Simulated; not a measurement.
# Simulated STM of Fe monolayer on Ni(111), started antiferromagnetic, part 2 of 3

Wanted: filled- and empty-state images of Fe monolayer on Ni(111), started antiferromagnetic.

Plane-wave DFT, PBE, built-in PAW (the session's first sound run).

So far. Step 2 (Relaxation): The work function of the upper face is 4.98 eV.

In doubt: warnings of the run leave room for a lower electronic state, so energies may not be the lowest and differences between runs may mislead.

## Step 3: Band densities for the images

This step: plane-wave DFT, PBE, built-in PAW; Tersoff-Hamann images.

In the Tersoff-Hamann model the current follows the density of the states between the Fermi level and the bias, at the tip's place. That density is a faint tail, so the mesh is dense, empty bands are added and converged tightly, and narrow windows give the spectrum.

input.yaml reads:

```yaml
crystal:
  lattice:
    - [4.9780317395, 0.0, 0.0]
    - [1.2445079349, 2.1555509736, 0.0]
    - [0.0, 0.0, 25.1290917902]
  atoms:
    - { symbol: Ni, position: [0.33333333, 0.66666667, 0.3382533707], spin: 0.7 }
    - { symbol: Ni, position: [0.83333333, 0.66666667, 0.3382533707], spin: 0.7 }
    - { symbol: Ni, position: [0.0, 0.0, 0.4191266853], spin: 0.7 }
    - { symbol: Ni, position: [0.5, 0.0, 0.4191266853], spin: 0.7 }
    - { symbol: Ni, position: [0.1666465983, 0.3335981841, 0.4998806899], spin: 0.7 }
    - { symbol: Ni, position: [0.6662668512, 0.3341216844, 0.4996798479], spin: 0.7 }
    - { symbol: Ni, position: [0.3304504801, 0.6698377775, 0.5817695616], spin: 0.7 }
    - { symbol: Ni, position: [0.8309555732, 0.6693775587, 0.5814577912], spin: 0.7 }
    - { symbol: Fe, position: [-0.0020113992, 0.0021294158, 0.6614647527], spin: 3.0 }
    - { symbol: Fe, position: [0.4976988166, 0.0027600929, 0.6623885927], spin: -3.0 }
magnetization:
  spin_polarized: true
kpoints:
  mp_grid: { grid: [18, 30, 1] }
hamiltonian:
  xc: pbe
scf:
  occupations: { method: fermi_dirac, width: 0.05 }
  convergence: { dr2_threshold: 1.0e-09 }
  n_extra_bands: 22
efield:
  axis: 3
  dipole_correction: true
  ramp_position: 0.97
  ramp_width: 0.06
output:
  band_densities:
    - { e_range: [-0.2, 0] }
    - { e_range: [-0.7, 0] }
    - { e_range: [-1.5, 0] }
    - { e_range: [0, 0.2] }
    - { e_range: [0, 0.7] }
    - { e_range: [0, 1.5] }
    - { e_range: [-2.0, -1.8] }
    - { e_range: [-1.8, -1.6] }
    - { e_range: [-1.6, -1.4] }
    - { e_range: [-1.4, -1.2] }
    - { e_range: [-1.2, -1.0] }
    - { e_range: [-1.0, -0.8] }
    - { e_range: [-0.8, -0.6] }
    - { e_range: [-0.6, -0.4] }
    - { e_range: [-0.4, -0.2] }
    - { e_range: [0.2, 0.4] }
    - { e_range: [0.4, 0.6] }
    - { e_range: [0.6, 0.8] }
    - { e_range: [0.8, 1.0] }
    - { e_range: [1.0, 1.2] }
    - { e_range: [1.2, 1.4] }
    - { e_range: [1.4, 1.6] }
    - { e_range: [1.6, 1.8] }
    - { e_range: [1.8, 2.0] }
  band_residual_tolerance: 0.0001
  dos: { projected: true, e_range: [-5, 4] }
  write_potential: true
  write_density: true
  volumetric_format: npy
```

Run with:

```
> dft run input.yaml --threads 4 --pin off --max-ram 12288MiB --backend cpu --events-out ev --progress --plain --runs-dir out
```

Numbers of over 12 decimals in the logs are rounded to 6 here.

Output:

```text
Warning: the band count 110 (scf.n_extra_bands) hosts the net moment |M| = 5.6000 μB (N_el = 176) but caps the reachable moment at 2·n_bands − N_el = 44.0000 μB, below the 113 bands that the automatic rule leaves for it — a moment growing past the seed, or the majority channel's smearing tail, pins there with fewer empty majority states than that count leaves; raise or omit scf.n_extra_bands unless the cap is intended
[...]
Crystal: 10 atoms, lattice volume = 269.645 Å³
Basis set: ecut = 420 eV, 5193 PW (Γ)
Bands: 110, of which v1, the nominal top of the filled ones, is band 88 counted from 1 (87 counted from 0)
Symmetry: 1 space group operations
k-points: 272 of 540 (time reversal used)
[...]
Starting moments: Σ|m| = 11.6 μB on 10 of 10 sites
[...]
SCF iter   1: F=—  HF=-55667.922345 eV  |F-HF|=—  |Δ(HF+E_count)|=         —  Δρ=3.33e-2 (↑1.93e-2 ↓3.33e-2)  dr2=8.43e0  dr2_m=6.00e-1  M=5.779 μB ∫|m|=11.759 μB  β_m=1.00  ethr=3.10e-3  p=0.000 e·Å  D=2.39e-7 V/Å  ΔV_dip=-0.00 eV  dr2_dipole=2.50e-5  V_vac-E_F(+/−)=7.30/7.30 eV  ⟨swp⟩=8.4  Hψ=277535  notcnv=0  defer=2513
[...]
SCF iter  24: F=-55675.548919 eV  HF=-55675.548919 eV  |F-HF|=2.91e-11  |Δ(HF+E_count)|=  1.60e-10  Δρ=6.24e-8 (↑3.06e-8 ↓6.24e-8)  dr2=8.30e-11  dr2_m=1.42e-12  M=4.840 μB ∫|m|=10.527 μB  ethr=1.00e-12  p=0.005 e·Å  D=3.06e-3 V/Å  ΔV_dip=-0.08 eV  dr2_dipole=2.94e-11  V_vac-E_F(+/−)=4.98/5.06 eV  ⟨swp⟩=2.0  Hψ=134010  notcnv=0
SCF 1 converged in 24 iterations: F = -55675.548919 eV  dr2 = 8.30e-11
[...]
WARN: The input density's exchange-correlation potential varies sharply where the density is thin. Do not read a vacuum level from v_tot or v_xc, or from such a field of the output density. On a cell that repeats whose density bears no net charge and no dipole along the vacuum's axis use v_es (v_loc + v_h of the components); under efield.dipole_correction with no amplitude use v_es + v_field, which holds any external [...]
NSCF: frozen V_eff on 1 k-points
efield: sawtooth ramp at fractional position 0.9700 (kept from the solve that this one continues, or follows in the run), width 0.0600; the density the first Hamiltonian is built on has a dipole p = 0.005 e·Å; the dipole correction subtracts the counter field D = 3.06e-3 V/Å, which shifts the + side's vacuum level by -0.08 eV against the − side's; the planar-averaged density in the ramp window peaks in size at 1.1e-5 e/Å³
SCF converged after 24 iterations
Magnetization: 4.8399 μB (90.4200 up, 85.5800 down)
Absolute magnetization: 10.5326 μB (∫|ρ↑−ρ↓|, with the PAW one-centre terms)
[...]
Per-site moments (μB) at R_I (Å): [(0.733137, 1.026719), (0.726424, 1.026719), (0.727575, 1.024423), (0.727893, 1.023606), (0.661240, 1.025573), (0.612188, 1.023606), (0.331952, 1.015870), (0.482872, 1.019478), (2.460227, 1.015870), (-2.341072, 1.024780)]
Free energy (F): -55675.548919 eV
[...]
Internal energy: -55675.401225 eV  (E = F + TS)
E sigma→0 (E₀):  -55675.475072 eV
Entropy (-TS):   -0.147694 eV (-14.769 meV/atom)
Fermi energy:    4.556041 eV
Dipole field:    D = 0.003062 V/Å  (p = 0.004563 e·Å, saw-weighted, corrected)
Work function:   Φ+ = 4.9792 eV   Φ− = 5.0562 eV
[...]
--- Band table (eV; the first three rows and the last of 544) ---
  k-point 0 ↑: bands = [... 84 lower, 3.8835, 3.9260, 3.9325, 3.9437, 4.0471, 4.1119, 4.1820, 4.4207, ... 18 higher]
  k-point 1 ↑: bands = [... 84 lower, 3.8755, 3.8826, 3.9188, 3.9968, 4.0407, 4.0717, 4.1282, 4.5213, ... 18 higher]
  k-point 2 ↑: bands = [... 84 lower, 3.8302, 3.8373, 3.9077, 3.9318, 3.9973, 4.0487, 4.2365, 4.6507, ... 18 higher]
  k-point 271 ↓: bands = [... 84 lower, 4.6769, 4.7905, 4.8217, 4.8617, 5.0874, 5.4702, 6.1263, 6.2170, ... 18 higher]
--- Band densities, each state counted as filled ---
  window                                       electrons  max residual (eV)  cut levels
  e_range: [-0.2, 0]                 0.851852 + 2.277778             2.9e-6           0
  e_range: [-0.7, 0]                 5.255556 + 8.240741             2.9e-6           0
  e_range: [-1.5, 0]               16.635185 + 17.585185             2.9e-6           0
  e_range: [0, 0.2]                  0.627778 + 3.283333             1.0e-5           0
  e_range: [0, 0.7]                  2.811111 + 6.946296             5.0e-5           0
  e_range: [0, 1.5]                  4.818519 + 9.322222             5.0e-5           0
  e_range: [-2, -1.8]                2.183333 + 2.501852             2.8e-6           0
  e_range: [-1.8, -1.6]              2.266667 + 2.872222             2.8e-6           0
  e_range: [-1.6, -1.4]              2.211111 + 3.068519             2.8e-6           0
  e_range: [-1.4, -1.2]              2.703704 + 2.192593             2.8e-6           0
  e_range: [-1.2, -1]                2.750000 + 2.344444             2.7e-6           0
  e_range: [-1, -0.8]                2.816667 + 2.131481             2.8e-6           0
  e_range: [-0.8, -0.6]              3.709259 + 2.470370             2.8e-6           0
  e_range: [-0.6, -0.4]              1.522222 + 2.312963             2.8e-6           0
  e_range: [-0.4, -0.2]              1.055556 + 2.287037             2.8e-6           0
  e_range: [0.2, 0.4]                0.757407 + 1.900000             1.1e-5           0
  e_range: [0.4, 0.6]                1.024074 + 1.244444             5.0e-5           0
  e_range: [0.6, 0.8]                0.618519 + 0.920370             4.1e-5           0
  e_range: [0.8, 1]                  0.553704 + 0.616667             3.1e-5           0
  e_range: [1, 1.2]                  0.574074 + 0.574074             3.7e-5           0
  e_range: [1.2, 1.4]                0.472222 + 0.570370             3.0e-5           0
  e_range: [1.4, 1.6]                0.377778 + 0.490741             4.3e-5           0
  e_range: [1.6, 1.8]                0.390741 + 0.325926             4.7e-5           0
  e_range: [1.8, 2]                  0.283333 + 0.387037             4.6e-5           0
```

Run time: 29 min. Hardware: 4 threads of Arm Neoverse V1, shared host; peak memory 8.8 GiB; 1.9 h of CPU time.

This step gave:

```
energy at zero smearing        : -55675.4751 eV
total moment                   : 4.840 μB
work function, upper face      : 4.979 eV
work function, lower face      : 5.056 eV
dipole along the normal        : 0.004563 e·Å
decay constant at -0.2 V       : 1.180 Å⁻¹
decay constant at -0.7 V       : 1.208 Å⁻¹
decay constant at -1.5 V       : 1.247 Å⁻¹
decay constant at +0.2 V       : 1.136 Å⁻¹
decay constant at +0.7 V       : 1.133 Å⁻¹
decay constant at +1.5 V       : 1.073 Å⁻¹
step between the vacuum levels : -0.07695 eV
```

Tip height over the top atom over a1 and a2. Constant current at the density 2.134e-03 e/Å^3, sample bias +1.5 V.

Values in Å, 12 rows by 16 columns, each cell a mean:
```
2.521 2.519 2.508 2.496 2.490 2.497 2.513 2.530 2.538 2.534 2.520 2.500 2.487 2.488 2.499 2.513
2.517 2.517 2.509 2.497 2.489 2.492 2.506 2.522 2.532 2.531 2.520 2.503 2.490 2.486 2.494 2.507
2.508 2.511 2.506 2.497 2.489 2.488 2.496 2.509 2.520 2.522 2.516 2.503 2.490 2.484 2.489 2.499
2.500 2.504 2.501 2.495 2.489 2.486 2.491 2.499 2.509 2.512 2.508 2.499 2.489 2.484 2.486 2.493
2.492 2.494 2.494 2.491 2.489 2.488 2.490 2.493 2.497 2.498 2.496 2.492 2.487 2.484 2.485 2.488
2.488 2.488 2.488 2.488 2.489 2.491 2.493 2.493 2.491 2.489 2.487 2.485 2.484 2.485 2.487 2.489
2.490 2.486 2.483 2.484 2.490 2.497 2.502 2.501 2.494 2.485 2.478 2.477 2.480 2.487 2.492 2.493
2.496 2.488 2.482 2.483 2.491 2.501 2.510 2.510 2.502 2.489 2.478 2.473 2.478 2.488 2.496 2.500
2.505 2.496 2.486 2.483 2.491 2.506 2.518 2.523 2.516 2.500 2.483 2.474 2.477 2.489 2.502 2.508
2.513 2.503 2.491 2.485 2.492 2.507 2.523 2.531 2.526 2.511 2.492 2.478 2.477 2.489 2.504 2.514
2.520 2.512 2.499 2.490 2.491 2.506 2.523 2.536 2.536 2.524 2.504 2.486 2.481 2.490 2.505 2.517
2.522 2.517 2.504 2.493 2.491 2.502 2.521 2.536 2.540 2.531 2.513 2.494 2.484 2.489 2.503 2.517
```
Columns: a1 from 0 to 0.944; rows upwards: a2 from 0 to 0.944.

Tip height over the top atom over a1 and a2. Constant current at the density 2.152e-03 e/Å^3, sample bias +1.5 V, tip polarisation 0.4 along the up spin.

Ten even steps from '0' (2.40 Å) to '9' (2.61 Å):
```
112235789998642111
112235689998753111
112234678998753100
012234678998753100
011234678888653100
001234577887653100
001234667777643100
001235677776543100
001235677776542100
001245677776532100
001245778776432100
001245788876432110
001245789876432110
001245789986532111
111245799987532111
111235799997532111
111235799998642111
112235789998642111
```
Columns: a1 from 0 to 0.944; rows upwards: a2 from 0 to 0.944.

Tip height over the top atom over a1 and a2. Constant current at the density 6.889e-06 e/Å^3, sample bias -0.2 V, tip polarisation 0.4 along the up spin.

Ten even steps from '0' (3.979 Å) to '9' (4.023 Å):
```
000123456677776532
000123456777776532
100123567777765432
100124567777765432
100124577888765432
100124578898775432
100023578999875432
000023578999876432
000013568999976532
000012468999986532
000012467999986532
100012357899987532
100012356899987532
100012346799987532
100012345789987532
000012345778887532
000112345678876532
000122345677776532
```
Columns: a1 from 0 to 0.944; rows upwards: a2 from 0 to 0.944.

Tip height over the top atom over a1 and a2. Constant current at the density 1.026e-03 e/Å^3, sample bias -0.7 V.

Values in Å, 12 rows by 16 columns, each cell a mean:
```
2.481 2.479 2.481 2.485 2.490 2.498 2.505 2.513 2.519 2.522 2.522 2.519 2.512 2.504 2.495 2.487
2.481 2.479 2.481 2.485 2.490 2.498 2.505 2.513 2.519 2.522 2.522 2.519 2.513 2.505 2.496 2.487
2.481 2.479 2.481 2.485 2.491 2.498 2.505 2.512 2.518 2.521 2.522 2.519 2.514 2.506 2.496 2.487
2.480 2.478 2.480 2.484 2.490 2.498 2.505 2.511 2.517 2.520 2.521 2.519 2.514 2.506 2.497 2.487
2.480 2.477 2.479 2.483 2.490 2.498 2.505 2.510 2.516 2.519 2.519 2.517 2.513 2.506 2.497 2.487
2.480 2.476 2.478 2.483 2.490 2.498 2.505 2.510 2.515 2.518 2.518 2.516 2.512 2.505 2.497 2.487
2.480 2.476 2.477 2.481 2.489 2.497 2.505 2.511 2.515 2.517 2.517 2.514 2.510 2.504 2.496 2.488
2.480 2.476 2.476 2.481 2.488 2.497 2.505 2.512 2.516 2.518 2.516 2.513 2.509 2.503 2.496 2.488
2.481 2.477 2.477 2.481 2.488 2.496 2.505 2.512 2.517 2.518 2.517 2.513 2.508 2.502 2.494 2.487
2.481 2.478 2.478 2.482 2.488 2.496 2.505 2.513 2.518 2.520 2.518 2.514 2.509 2.501 2.494 2.487
2.481 2.479 2.480 2.483 2.489 2.497 2.505 2.513 2.519 2.521 2.520 2.516 2.509 2.502 2.494 2.487
2.481 2.479 2.480 2.484 2.489 2.497 2.505 2.513 2.519 2.522 2.521 2.517 2.511 2.503 2.494 2.487
```
Columns: a1 from 0 to 0.944; rows upwards: a2 from 0 to 0.944.

Density over a1 and a2. Constant height 4 Å over the top atom, sample bias +0.2 V, tip polarisation 0.4 along the up spin.

Ten even steps from '_' (7.50 × 1e-6 e/Å³) to '@' (8.98 × 1e-6 e/Å³):
```
____..--++**%%@@@@@@@@%%**++--..____
____..--++**%%@@@@@@@@%%**++--::____
____..--++**%%@@@@@@@@%%**++--::..__
____..--++**%%@@@@@@@@%%**++--::..__
____..--++**%%@@@@@@@@%%**++--::..__
__..::--++**%%@@@@@@@@%%**++--::..__
__..::--++**%%@@@@@@%%##**++--::..__
__..::--++**%%@@@@@@%%##**==--::..__
__..::--++**%%@@@@@@%%##**==--::..__
__..::--++**%%@@@@@@%%##**==--....__
__..::--++**%%@@@@@@%%##**==--..____
__..::--++**%%@@@@@@%%##**==--..____
__..::--++**%%@@@@@@@@##**==--..____
__..::--++**%%@@@@@@@@##**==::..____
____::--++**%%@@@@@@@@##**==--..____
____::--++**%%@@@@@@@@%%**==--..____
____..--++**%%@@@@@@@@%%**==--..____
____..--++**%%@@@@@@@@%%**==--..____
```
Columns: a1 from 0 to 0.944; rows upwards: a2 from 0 to 0.944.

The local density of states 4 A over the top atom by energy, zero at the Fermi level; values in e/(Å³ eV):

```csv
energy (eV),mean over the cell,over the first top atom,over the second top atom,over Fe (atom 9),over Ni (atom 7)
-1.90,9.2e-6,9.1e-6,9.0e-6,9.1e-6,9.6e-6
-1.70,9.7e-6,9.7e-6,9.4e-6,9.7e-6,9.7e-6
-1.50,1.9e-5,1.9e-5,1.8e-5,1.9e-5,1.9e-5
-1.30,1.9e-5,2.0e-5,1.7e-5,2.0e-5,1.7e-5
-1.10,4.6e-5,4.6e-5,4.6e-5,4.6e-5,4.6e-5
-0.90,4.9e-5,4.9e-5,5.0e-5,4.9e-5,5.1e-5
-0.70,5.6e-5,5.4e-5,5.9e-5,5.4e-5,5.7e-5
-0.50,3.7e-5,3.7e-5,3.6e-5,3.7e-5,3.6e-5
-0.30,4.6e-5,4.5e-5,4.6e-5,4.5e-5,4.5e-5
-0.10,3.4e-5,3.2e-5,3.5e-5,3.2e-5,3.4e-5
0.10,4.0e-5,3.6e-5,4.4e-5,3.6e-5,4.2e-5
0.30,4.2e-5,3.8e-5,4.6e-5,3.8e-5,4.3e-5
0.50,5.9e-5,5.9e-5,5.9e-5,5.9e-5,5.9e-5
0.70,6.7e-5,7.3e-5,6.2e-5,7.3e-5,6.4e-5
0.90,6.1e-5,6.1e-5,6.2e-5,6.1e-5,6.1e-5
1.10,4.4e-5,4.7e-5,4.2e-5,4.7e-5,4.3e-5
1.30,7.6e-5,7.5e-5,7.8e-5,7.5e-5,7.7e-5
1.50,1.2e-4,1.2e-4,1.2e-4,1.2e-4,1.2e-4
1.70,1.4e-4,1.4e-4,1.4e-4,1.4e-4,1.4e-4
1.90,1.3e-4,1.3e-4,1.3e-4,1.3e-4,1.3e-4
```

The spin polarisation of the vacuum states at 4 A by energy, zero at the Fermi level:

```csv
energy (eV),mean over the cell,over the first top atom,over the second top atom,over Fe (atom 9),over Ni (atom 7)
-1.90,0.281,0.484,0.0936,0.484,0.207
-1.70,-0.0347,0.145,-0.221,0.145,0.0306
-1.50,-0.00850,0.214,-0.246,0.214,-0.125
-1.30,0.311,0.602,-0.0427,0.602,0.119
-1.10,0.0280,0.384,-0.328,0.384,-0.168
-0.90,-0.112,0.177,-0.396,0.177,-0.280
-0.70,-0.149,0.0801,-0.359,0.0801,-0.237
-0.50,0.00234,0.233,-0.235,0.233,-0.0717
-0.30,-0.185,-0.0106,-0.364,-0.0106,-0.215
-0.10,0.0465,0.112,-0.0177,0.112,0.0494
0.10,0.0737,0.0854,0.0656,0.0854,0.107
0.30,0.296,0.0660,0.488,0.0660,0.425
0.50,-0.0559,-0.402,0.289,-0.402,0.115
0.70,-0.106,-0.425,0.269,-0.425,0.0992
0.90,-0.0155,-0.371,0.330,-0.371,0.176
1.10,-0.101,-0.287,0.103,-0.287,0.0339
1.30,0.116,0.0554,0.174,0.0554,0.164
1.50,-0.0662,-0.0984,-0.0358,-0.0984,-0.0281
1.70,0.134,0.102,0.164,0.102,0.159
1.90,-0.115,-0.143,-0.0884,-0.143,-0.0890
```

States from -0.7 to 0 eV. Table of planar mean of the window's density by height over the top atom:

```csv
height over the top atom (Å),planar mean of the window's density (e/Å³)
1.50,0.00913
1.75,0.00546
2.00,0.00317
2.25,0.00181
2.50,0.00103
2.75,5.8e-4
3.00,3.2e-4
3.25,1.8e-4
3.50,9.9e-5
3.75,5.4e-5
4.00,3.0e-5
4.25,1.6e-5
4.50,8.8e-6
4.75,4.7e-6
5.00,2.6e-6
5.25,1.4e-6
5.50,7.5e-7
5.75,4.0e-7
6.00,2.2e-7
6.25,1.2e-7
6.50,6.3e-8
6.75,3.4e-8
```

Projected DOS per atom over height of the atomic layer and energy from the Fermi level. Layers: Ni2 Ni2 Ni2 Ni2 Fe2 from below.

Ten even steps from '_' (0.09 states/eV) to '@' (3.55 states/eV), each cell a mean:
```
__________
__________
__________
__________
__________
________..
________--
________==
........##
++++==--==
==--======
@@%%@@##--
%%****##--
@@**####==
%%****##++
********++
====++==++
--====--==
::==--====
::==------
..::::::::
__......__
```
Columns: height of the atomic layer (Å) from 8.5 to 16.6; rows upwards: energy from the Fermi level (eV) from -4.97 to 3.92.

Site moment by atom:

```csv
atom,site moment (μB)
Ni1,0.73
Ni2,0.73
Ni3,0.73
Ni4,0.73
Ni5,0.66
Ni6,0.61
Ni7,0.33
Ni8,0.48
Fe9,2.46
Fe10,-2.34
```

Spin density in the ca plane at fractional y = 0.000, with atoms of Ni and Fe within 0.2 Å of it.

Values in e/Å³, 7 rows by 16 columns, each cell a mean:
```
 0.0  0.0  0.2  0.3  0.0  0.0  0.0  0.0  0.5  1.2  0.0  0.0  0.0  0.0  0.0  0.0
 0.0  0.0  0.0  0.0  0.0  0.0  0.0  0.0  0.0  0.0  0.0  0.0  0.0  0.0  0.0  0.0
 0.0  0.0  0.1  0.2  0.0  0.0  0.0  0.0 -0.3 -0.6  0.0  0.0  0.0  0.0  0.0  0.0
 0.0  0.0  0.5  0.8  0.0  0.0  0.0  0.0 -0.9 -2.4 -0.1  0.0  0.0  0.0  0.0  0.0
 0.0  0.0  0.0  0.0  0.0  0.0  0.0  0.0 -0.1 -0.2  0.0  0.0  0.0  0.0  0.0  0.0
 0.0  0.0  0.0  0.0  0.0  0.0  0.0  0.0  0.0  0.1  0.0  0.0  0.0  0.0  0.0  0.0
 0.0  0.0  0.4  0.6  0.0  0.0  0.0  0.0  0.8  2.0  0.1  0.0  0.0  0.0  0.0  0.0
```
Columns run along c (16.0 Å, from fractional 0.30 to 0.94 of the cell), rows up along a (5.0 Å). Atoms in or near the plane, at fractional coordinates: Ni at (0.42, 0.00), Ni at (0.42, 0.50), Fe at (0.66, 0.00), Fe at (0.66, 0.50).

Band density in the ca plane at fractional y = 0.000, with atoms of Ni and Fe within 0.2 Å of it.

Ten steps, logarithmic in the rise over the least value, from '0' (0.00 × 1e-1 Å⁻³) to '9' (7.72 × 1e-1 Å⁻³), each cell a mean:
```
00000037862000000000001477520000000000000000
11110013431011110011101234310000000000000000
12221001100013210013210111110000000000000000
12321001110012210023210122210000000000000000
11110013431011110011101245321000000000000000
00000037972000000000001478621000000000000000
00000038973000000000001489731000000000000000
01110025652001100011101367521000000000000000
11221012220012210013210133210000000000000000
11221000000013210123310111110000000000000000
11221012210012210112210122210000000000000000
01100025652001100001101356420000000000000000
00000038973000000000001488620000000000000000
```
Columns run along c (16.0 Å, from fractional 0.30 to 0.94 of the cell), rows up along a (5.0 Å). Atoms in or near the plane, at fractional coordinates: Ni at (0.42, 0.00), Ni at (0.42, 0.50), Fe at (0.66, 0.00), Fe at (0.66, 0.50).

(Continued in part 3 of 3.)

[Logs are printed without paths, hosts, clocks, repeated set-up lines and the standing remarks that a program may print on its own settings, such as how far it seeks lower states.]

[Hosts, paths, dates, database ids (printed as entryN), source tags and the programs' standing remarks are cut or masked in the printed files.]
